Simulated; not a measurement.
# Calculated records

## SiTe2 monolayer (2H): relaxing the cell for a phonon run

The cell holds 3 atoms: 1 Si and 2 Te. Its edges and angles: a = 3.576 Å, b = 3.576 Å, c = 31.000 Å, α = 90.0°, β = 90.0°, γ = 120.0°. Vacuum lies along c.

```
method                                       : DFT PBE, scalar-relativistic, plane waves, PAW
program                                      : unnamed code
settings of one run                          : cutoff 420 eV, 18×18×1 k-mesh, Methfessel-Paxton occupations, smearing width 0.15 eV
cost                                         : 3 runs, 27 s in all on 8 threads of Intel Xeon 6975P-C (Granite Rapids), shared host (the runs of this entry)
notes                                        : Values taken over the cell’s volume include its vacuum. The program’s warnings: xc potential rough in thin density. Spin-orbit coupling is left out, which can matter for the heavy elements here. The starting cell was built on a prototype and not taken from a measurement.
space group after relaxation (within 0.01 Å) : P-6m2
lattice constant a                           : 3.576 Å
lattice constant b                           : 3.576 Å
area per atom                                : 3.69 Å²
```

The largest force component left is 0.035 meV/Å, within the tolerances set. The relaxation keeps the symmetry of its start, so it says nothing on stability against lower symmetry.

[Logs are printed without paths, hosts, clocks, repeated set-up lines and the standing remarks that a program may print on its own settings, such as how far it seeks lower states.]

[Hosts, paths, dates, database ids (printed as entryN), source tags and the programs' standing remarks are cut or masked in the printed files.]
